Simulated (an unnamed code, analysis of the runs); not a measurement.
# linear Si chain: one bond drawn out, part 2 of 4

Wanted: the passage from contact to tunnelling in a linear Si chain.

unnamed code; DFT revPBE, plane waves, PAW; relaxation of a chain's period (the session's first sound run).

So far. Step 2 (Relaxing the period): The cell's length comes to 2.237 Å with no moment. Step 3 (The perfect wire): At the computed energy nearest the Fermi level there are 3 channels a spin, and the thermal average gives 3.00 G₀.

### 4. The open system, stretch of the bond -0.2 Å

This step: DFT revPBE, plane waves, PAW; transmission of a junction in a chain (unnamed code).

System of this step: linear Si chain. The cell holds 15 atoms: 15 Si. Cell: a = 7.500 Å, b = 7.500 Å, c = 33.361 Å, α = 90.0°, β = 90.0°, γ = 90.0°. Vacuum lies along a and b. The structure's axis is c.

The cell is now read as a scatterer between two semi-infinite leads, named by two sites one period apart. The scattering states in its self-consistent potential are matched to the leads' states at each energy. One point across is taken, as for a wire in vacuum.

Contents of input.yaml:

```yaml
crystal:
  lattice:
    - [7.5, 0.0, 0.0]
    - [0.0, 7.5, 0.0]
    - [0.0, 0.0, 33.3606339561]
  atoms:
    - { symbol: Si, position: [0.5, 0.5, 0.0] }
    - { symbol: Si, position: [0.5, 0.5, 0.067066339] }
    - { symbol: Si, position: [0.5, 0.5, 0.134132679] }
    - { symbol: Si, position: [0.5, 0.5, 0.201199018] }
    - { symbol: Si, position: [0.5, 0.5, 0.268265357] }
    - { symbol: Si, position: [0.5, 0.5, 0.335331697] }
    - { symbol: Si, position: [0.5, 0.5, 0.402398036] }
    - { symbol: Si, position: [0.5, 0.5, 0.463469285] }
    - { symbol: Si, position: [0.5, 0.5, 0.530535625] }
    - { symbol: Si, position: [0.5, 0.5, 0.597601964] }
    - { symbol: Si, position: [0.5, 0.5, 0.664668303] }
    - { symbol: Si, position: [0.5, 0.5, 0.731734643] }
    - { symbol: Si, position: [0.5, 0.5, 0.798800982] }
    - { symbol: Si, position: [0.5, 0.5, 0.865867321] }
    - { symbol: Si, position: [0.5, 0.5, 0.932933661] }
kpoints:
  mp_grid: { grid: [1, 1, 4] }
scf:
  occupations: { method: fermi_dirac, width: 0.05 }
hamiltonian:
  xc: revpbe
output:
  transmission:
    e_range: [-2, 2]
    de: 0.035
    kmesh: [1, 1]
    reduced_basis: true
    leads: [[14, 0]]
  dos: { projected: true, e_range: [-4, 3] }
  write_potential: true
  write_density: true
  volumetric_format: npy
```

On the command line:

```console
> dft run input.yaml --threads 4 --pin off --max-ram 8192MiB --backend cpu --events-out ev --progress --plain --runs-dir out
```

Numbers of over 12 decimals in the logs are rounded to 6 here.

Log:

```text
[...]
Crystal: 15 atoms, lattice volume = 1876.536 Å³
Basis set: ecut = 420 eV, 36719 PW (Γ)
Bands: 45, of which v1, the nominal top of the filled ones, is band 30 counted from 1 (29 counted from 0)
Symmetry: 16 space group operations
[...]
k-points: 3 of 4
[...]
SCF iter   1: F=—  HF=-9541.558062 eV  |F-HF|=—  |Δ(HF+E_count)|=         —  Δρ=3.80e-3  dr2=2.68e-1  ethr=1.77e-3  ⟨swp⟩=7.7  Hψ=699  notcnv=0
[...]
SCF iter   8: F=-9541.577873 eV  HF=-9541.577873 eV  |F-HF|=8.68e-10  |Δ(HF+E_count)|=   1.48e-7  Δρ=7.55e-7  dr2=2.47e-8  ethr=1.67e-10  ⟨swp⟩=81.7  Hψ=712  notcnv=0
SCF 1 converged in 8 iterations: F = -9541.577873 eV  dr2 = 2.47e-8
[...]
transmission: 42 of 252 steps passed
transmission: 84 of 252 steps passed
[...]
transmission: 252 of 252 steps passed
WARN: The output density's exchange-correlation potential varies sharply where the density is thin. Do not read a vacuum level from v_tot or v_xc, or from such a field of the output density. On a cell that repeats whose density bears no net charge and no dipole along the vacuum's axis use v_es (v_loc + v_h of the components); under efield.dipole_correction with no amplitude use v_es + v_field, which holds any externa [...]
SCF converged after 8 iterations
Free energy (F): -9541.577873 eV
[...]
Internal energy: -9541.463166 eV  (E = F + TS)
E sigma→0 (E₀):  -9541.520520 eV
Entropy (-TS):   -0.114707 eV (-7.647 meV/atom)
Fermi energy:    -3.242141 eV
[...]
--- Band table (eV) ---
  k-point 0: bands = [... 26 lower, -3.9414, -3.4456, -3.4456, -3.4045, -3.4045, -2.6006, -2.6006, -2.5303, ... 11 higher]
  k-point 1: bands = [... 26 lower, -3.6726, -3.6013, -3.6013, -3.2333, -3.2333, -2.8431, -2.8040, -2.8040, ... 11 higher]
  k-point 2: bands = [... 26 lower, -3.7398, -3.7398, -3.3443, -3.2095, -3.0510, -3.0510, -3.0009, -3.0009, ... 11 higher]
--- Transmission ---
  basis      : 497 plane waves across, 42 finite elements along
  points     : 1, standing for a mesh of 1 x 1
[...]
crystal 0  : Si1, at the sites [14, 0], period 2.2374 Å, over 33.56 Å; its Hamiltonian steps by up to 4.3 meV
[...]
filled         : 10.9 meV over the level at which it is neutral
    channels       : 3.000000e0 a spin
[...]
junction   : crystal 0 to crystal 0, -1.82 to 29.31 Å
    transmission   : 2.880804e0 a spin
    error estimate : 6.883310e-4 a spin from the reduction of the transverse basis, at the most 2.178265e-3 at -0.985000 eV
    conductance    : 3.9676e14 S/m² at 300 K (3.9676e14 on every other energy)
    error estimate : 0.0 % from the energy spacing and 0.0 % from band edges of the leads and from resonances (wavevectors taken as independent; lower de), 0.0 % from the reduction of the transverse basis, 0.0 % from the steps of its leads' Hamiltonians or their offsets (lay more layers), 0.0 % from the distance to neutral
    resistance     : 1.0048e-4 Ω µm² beyond half of each lead's own
```

It took 32 s on 4 threads of Arm Neoverse V1, shared host; peak memory 2.1 GiB.

This step gave:

- energy at zero smearing: -9541.5205 eV
- transmission at the energy nearest the Fermi level, one spin: 2.881
- step of the lead's Hamiltonian: 4.3 meV
- conductance of the junction: 2.880 G₀

Table of transmission, one spin by energy, zero at the Fermi level:

energy (eV), transmission, one spin and a bar:
```
   -2.000       0.00 
   -1.895       0.00 
   -1.790       0.00 
   -1.685       0.00 
   -1.615       0.00 
   -1.510       0.00 
   -1.405       0.00 
   -1.300       0.00 
   -1.195       0.70 #######
   -1.090       2.04 #####################
   -0.985       2.48 ##########################
   -0.915       2.59 ###########################
   -0.810       2.67 ############################
   -0.705       2.72 ############################
   -0.600       2.77 #############################
   -0.495       2.81 #############################
   -0.390       2.84 ##############################
   -0.285       2.86 ##############################
   -0.215       2.87 ##############################
   -0.110       2.88 ##############################
   -0.005       2.88 ##############################
    0.100       2.88 ##############################
    0.205       2.88 ##############################
    0.310       2.87 ##############################
    0.415       2.86 ##############################
    0.485       2.86 ##############################
    0.590       2.85 ##############################
    0.695       2.84 ##############################
    0.800       2.84 ##############################
    0.905       2.84 ##############################
    1.010       2.84 ##############################
    1.115       2.84 ##############################
    1.185       2.84 ##############################
    1.290       2.84 ##############################
    1.395       2.85 ##############################
    1.500       2.85 ##############################
    1.605       2.85 ##############################
    1.710       2.85 ##############################
    1.815       2.85 ##############################
    1.885       2.86 ##############################
```

Open channels of the lead, one spin against energy, zero at the Fermi level:

energy (eV), open channels of the lead, one spin and a bar:
```
   -1.405       0.00 
   -1.195       3.00 ##############################
   -0.985       3.00 ##############################
   -0.810       3.00 ##############################
   -0.600       3.00 ##############################
   -0.390       3.00 ##############################
   -0.215       3.00 ##############################
   -0.005       3.00 ##############################
    0.205       3.00 ##############################
    0.415       3.00 ##############################
    0.590       3.00 ##############################
    0.800       3.00 ##############################
    1.010       3.00 ##############################
    1.185       3.00 ##############################
    1.395       3.00 ##############################
    1.605       3.00 ##############################
    1.815       3.00 ##############################
```

Projected DOS an atom over height of the atomic layer and energy from the Fermi level. Layers: Si Si Si Si Si Si Si Si Si Si Si Si Si Si Si (hydrogen named only where alone); broadened by a Gaussian of 0.15 eV, since few k-points sample the long cell.

Ten even steps from '0' (0.00 states/eV) to '9' (2.35 states/eV), each cell a mean:
```
123122222213213
322223223222232
322223223222231
232323223232323
232323223232324
323323223233232
334334224334333
344344334434434
454465335644544
766875445786677
999876776789999
443335995333444
000001111000000
000000000000000
000000000000000
000000000000000
000000000000000
000000000000000
000000000000000
111100000011111
111111111111111
001111111111000
```
Columns: height of the atomic layer (Å) from 5.6e-9 to 31.1; rows upwards: energy from the Fermi level (eV) from -3.98 to 1.47.

By hand: the program gives 3.9676 × 10^14 S/m² over the cell's cross-section of 56.25 Å² = 5.625 × 10^-19 m², so one cell conducts 2.232 × 10^-4 S. Divided by G0 = 2e²/h = 7.748 × 10^-5 S this is 2.88 G0, a resistance of 4.48 kΩ.

The conductance is 2.88 G₀, with 3 channels a spin open in the lead. The lead's Hamiltonian steps by 4.3 meV, which the program lets pass, though it counts in the error estimate.

### 5. Transmission, stretch of the bond 0.3 Å

The bond is now opened by 0.3 Å, the other bonds kept.

The cell differs from the one that the last finished run ended in (c 33.361 → 33.861 Å).

input.yaml, the sections that differ from step 4:

```yaml
crystal:
  lattice:
    - [7.5, 0.0, 0.0]
    - [0.0, 7.5, 0.0]
    - [0.0, 0.0, 33.8606339561]
  atoms:
    - { symbol: Si, position: [0.5, 0.5, 0.0] }
    - { symbol: Si, position: [0.5, 0.5, 0.06607601] }
    - { symbol: Si, position: [0.5, 0.5, 0.132152021] }
    - { symbol: Si, position: [0.5, 0.5, 0.198228031] }
    - { symbol: Si, position: [0.5, 0.5, 0.264304041] }
    - { symbol: Si, position: [0.5, 0.5, 0.330380051] }
    - { symbol: Si, position: [0.5, 0.5, 0.396456062] }
    - { symbol: Si, position: [0.5, 0.5, 0.471391918] }
    - { symbol: Si, position: [0.5, 0.5, 0.537467928] }
    - { symbol: Si, position: [0.5, 0.5, 0.603543938] }
    - { symbol: Si, position: [0.5, 0.5, 0.669619949] }
    - { symbol: Si, position: [0.5, 0.5, 0.735695959] }
    - { symbol: Si, position: [0.5, 0.5, 0.801771969] }
    - { symbol: Si, position: [0.5, 0.5, 0.867847979] }
    - { symbol: Si, position: [0.5, 0.5, 0.93392399] }
# kpoints, scf, hamiltonian, output: as in step 4
```

Log:

```text
[...]
Crystal: 15 atoms, lattice volume = 1904.661 Å³
Basis set: ecut = 420 eV, 37249 PW (Γ)
Bands: 45, of which v1, the nominal top of the filled ones, is band 30 counted from 1 (29 counted from 0)
Symmetry: 16 space group operations
[...]
k-points: 3 of 4
[...]
SCF iter   1: F=—  HF=-9541.582086 eV  |F-HF|=—  |Δ(HF+E_count)|=         —  Δρ=3.72e-3  dr2=4.57e-1  ethr=1.77e-3  ⟨swp⟩=7.7  Hψ=699  notcnv=0  defer=1
[...]
SCF iter   8: F=-9541.586779 eV  HF=-9541.586779 eV  |F-HF|=8.83e-9  |Δ(HF+E_count)|=   1.86e-7  Δρ=8.53e-7  dr2=3.61e-8  ethr=1.67e-10  ⟨swp⟩=28.3  Hψ=563  notcnv=0
SCF 1 converged in 8 iterations: F = -9541.586779 eV  dr2 = 3.61e-8
[...]
transmission: 42 of 252 steps passed
transmission: 84 of 252 steps passed
[...]
transmission: 252 of 252 steps passed
[...]
SCF converged after 8 iterations
Free energy (F): -9541.586779 eV
[...]
Internal energy: -9541.484210 eV  (E = F + TS)
E sigma→0 (E₀):  -9541.535495 eV
Entropy (-TS):   -0.102570 eV (-6.838 meV/atom)
Fermi energy:    -3.252156 eV
[...]
--- Band table (eV) ---
  k-point 0: bands = [... 26 lower, -3.9547, -3.4302, -3.4302, -3.3657, -3.3657, -2.6920, -2.6201, -2.6201, ... 11 higher]
  k-point 1: bands = [... 26 lower, -3.8667, -3.5677, -3.5677, -3.2131, -3.2131, -3.0445, -2.7975, -2.7975, ... 11 higher]
  k-point 2: bands = [... 26 lower, -3.6870, -3.6870, -3.5844, -3.3745, -3.0528, -3.0528, -2.9712, -2.9712, ... 11 higher]
--- Transmission ---
  basis      : 497 plane waves across, 42 finite elements along
  points     : 1, standing for a mesh of 1 x 1
[...]
filled         : 3.2 meV over the level at which it is neutral
    channels       : 3.000000e0 a spin
[...]
junction   : crystal 0 to crystal 0, -1.82 to 29.81 Å
    transmission   : 2.713613e0 a spin
[...]
conductance    : 3.7361e14 S/m² at 300 K (3.7360e14 on every other energy)
[...]
resistance     : 2.5665e-4 Ω µm² beyond half of each lead's own
```

Run time: 31 s. Hardware: 4 threads; peak memory 2.2 GiB.

This step gave:

- energy at zero smearing: -9541.5355 eV
- transmission at the energy nearest the Fermi level, one spin: 2.714
- step of the lead's Hamiltonian: 5.2 meV
- conductance of the junction: 2.712 G₀

Table of transmission, one spin by energy, zero at the Fermi level:

energy (eV), transmission, one spin and a bar:
```
   -2.000       0.00 
   -1.790       0.00 
   -1.615       0.00 
   -1.405       0.00 
   -1.195       0.44 #####
   -0.985       1.68 ###################
   -0.810       2.17 ########################
   -0.600       2.41 ###########################
   -0.390       2.59 #############################
   -0.215       2.68 ##############################
   -0.005       2.71 ##############################
    0.205       2.69 ##############################
    0.415       2.66 #############################
    0.590       2.64 #############################
    0.800       2.63 #############################
    1.010       2.63 #############################
    1.185       2.63 #############################
    1.395       2.64 #############################
    1.605       2.66 #############################
    1.815       2.67 ##############################
```

Projected DOS an atom over height of the atomic layer and energy from the Fermi level. Layers: Si Si Si Si Si Si Si Si Si Si Si Si Si Si Si (hydrogen named only where alone); broadened by a Gaussian of 0.15 eV, since few k-points sample the long cell.

Values in states/eV, 22 rows by 15 columns, each cell a mean:
```
0.70 0.55 0.38 0.77 0.44 0.51 0.66 0.66 0.51 0.44 0.77 0.38 0.55 0.70 0.36
0.53 0.72 0.55 0.67 0.70 0.51 0.76 0.76 0.51 0.70 0.67 0.55 0.72 0.53 0.77
0.45 0.83 0.57 0.67 0.80 0.51 0.83 0.83 0.51 0.80 0.67 0.57 0.83 0.45 0.96
0.75 0.50 0.79 0.47 0.79 0.44 0.81 0.81 0.44 0.79 0.47 0.79 0.50 0.75 0.50
0.97 0.61 1.03 0.60 0.96 0.55 1.02 1.02 0.55 0.96 0.60 1.03 0.61 0.97 0.55
0.60 0.90 0.76 0.79 0.86 0.61 1.00 1.00 0.61 0.86 0.79 0.76 0.90 0.60 0.90
0.81 0.95 0.73 0.97 0.81 0.74 1.13 1.13 0.74 0.81 0.97 0.73 0.95 0.81 0.85
1.12 0.91 0.87 1.12 0.67 0.99 1.30 1.30 0.99 0.67 1.12 0.87 0.91 1.12 0.91
1.19 1.15 1.40 1.04 0.85 1.44 1.49 1.49 1.44 0.85 1.04 1.40 1.15 1.19 1.40
1.58 1.64 1.38 1.15 1.60 1.94 1.50 1.50 1.94 1.60 1.15 1.38 1.64 1.58 1.51
2.05 2.01 2.07 2.32 2.53 2.10 1.44 1.44 2.10 2.53 2.32 2.07 2.01 2.05 2.09
1.04 1.13 1.23 1.26 1.16 0.88 0.69 0.69 0.88 1.16 1.26 1.23 1.13 1.04 1.02
0.09 0.10 0.10 0.10 0.09 0.08 0.07 0.07 0.08 0.09 0.10 0.10 0.10 0.09 0.09
0.00 0.00 0.00 0.00 0.00 0.00 0.00 0.00 0.00 0.00 0.00 0.00 0.00 0.00 0.00
0.00 0.00 0.00 0.00 0.00 0.00 0.00 0.00 0.00 0.00 0.00 0.00 0.00 0.00 0.00
0.00 0.00 0.00 0.00 0.00 0.00 0.00 0.00 0.00 0.00 0.00 0.00 0.00 0.00 0.00
0.00 0.00 0.00 0.00 0.00 0.00 0.00 0.00 0.00 0.00 0.00 0.00 0.00 0.00 0.00
0.00 0.00 0.00 0.00 0.00 0.00 0.00 0.00 0.00 0.00 0.00 0.00 0.00 0.00 0.00
0.06 0.07 0.07 0.08 0.09 0.10 0.13 0.13 0.10 0.09 0.08 0.07 0.07 0.06 0.06
0.21 0.22 0.24 0.27 0.32 0.35 0.49 0.49 0.35 0.32 0.27 0.24 0.22 0.21 0.20
0.24 0.23 0.22 0.22 0.23 0.25 0.34 0.34 0.25 0.23 0.22 0.22 0.23 0.24 0.24
0.35 0.31 0.26 0.22 0.19 0.18 0.23 0.23 0.18 0.19 0.22 0.26 0.31 0.35 0.37
```
Columns: height of the atomic layer (Å) from 7.9e-9 to 31.6 (not evenly spaced); rows upwards: energy from the Fermi level (eV) from -3.98 to 1.47.

The conductance is 2.71 G₀, with 3 channels a spin open in the lead. The conductance is 0.94 times that of the last run that gave one. The lead's Hamiltonian steps by 5.2 meV, which the program lets pass, though it counts in the error estimate.

### 6. Conductance and thermopower from T(E)

This step: Landauer integrals over the computed T(E), interpolated linearly between its energies (analysis of the runs above).

Conductance and thermopower are moments of T(E) over the thermal window; sliding the window along E stands for a gate that leaves T(E) rigid.

This step gave:

* conductance at 300 K, interpolated from T(E): 2.712 G₀
* thermopower at 300 K: 0.001350 μV/K
* Lorenz number over L0: 0.9979

T(E) held rigid; rough near sharp steps of T(E). The conductance at 300 K by shift of the leads' level:

```csv
shift of the leads' level (eV),conductance at 300 K (G₀)
-1.35,0.00844
-1.20,0.472
-1.05,1.36
-0.90,1.96
-0.80,2.17
-0.65,2.36
-0.50,2.50
-0.35,2.61
-0.20,2.68
-0.05,2.71
0.10,2.71
0.20,2.70
0.35,2.67
0.50,2.65
0.65,2.64
0.80,2.63
0.95,2.63
1.10,2.63
1.20,2.63
1.35,2.64
1.50,2.65
1.65,2.66
```

T(E) held rigid; rough near sharp steps of T(E). Thermopower at 300 K against shift of the leads' level:

shift of the leads' level (eV), thermopower at 300 K (μV/K) and a bar from the least value:
```
    -1.35       -429 
    -1.20        -87 ########################
    -1.05        -27 ############################
    -0.90        -11 #############################
    -0.80         -6 ##############################
    -0.65         -3 ##############################
    -0.50         -3 ##############################
    -0.35         -2 ##############################
    -0.20         -1 ##############################
    -0.05          0 ##############################
     0.10          0 ##############################
     0.20          0 ##############################
     0.35          0 ##############################
     0.50          0 ##############################
     0.65          0 ##############################
     0.80          0 ##############################
     0.95          0 ##############################
     1.10          0 ##############################
     1.20          0 ##############################
     1.35          0 ##############################
     1.50          0 ##############################
     1.65          0 ##############################
```

The two levels move by half the bias each and T(E) is held rigid. The current from the zero-bias T(E) by bias:

```csv
bias (V),current from the zero-bias T(E) (μA)
0.000,0
0.100,21.0
0.200,42.0
0.300,62.9
0.400,83.8
0.500,105
0.600,125
0.700,146
0.800,166
0.900,186
1.000,206
1.100,226
1.200,246
1.300,265
1.400,285
1.500,304
1.600,322
1.700,341
1.800,359
1.900,376
2.000,393
```

By hand, Mott's formula: S = −(π²k²T/3e) d ln T/dE, and π²k²T/3e = 7.33 μV/K × eV at 300 K. The computed T is 2.71 at -0.075 eV and 2.71 at +0.065 eV, so d ln T/dE ≈ 5.3e-4 per eV and S ≈ -0.00386 μV/K, against 0.00135 from the integrals.

The thermopower is 0.00135 μV/K. The Lorenz ratio is 1.00, where the Wiedemann-Franz law gives 1. Moving the level by up to 0.1 eV either way gives -0.37 to 0.25 μV/K.

(Continued in part 3 of 4.)

[Logs are printed without paths, hosts, clocks, repeated set-up lines and the standing remarks that a program may print on its own settings, such as how far it seeks lower states.]

[Hosts, paths, dates, database ids (printed as entryN), source tags and the programs' standing remarks are cut or masked in the printed files.]
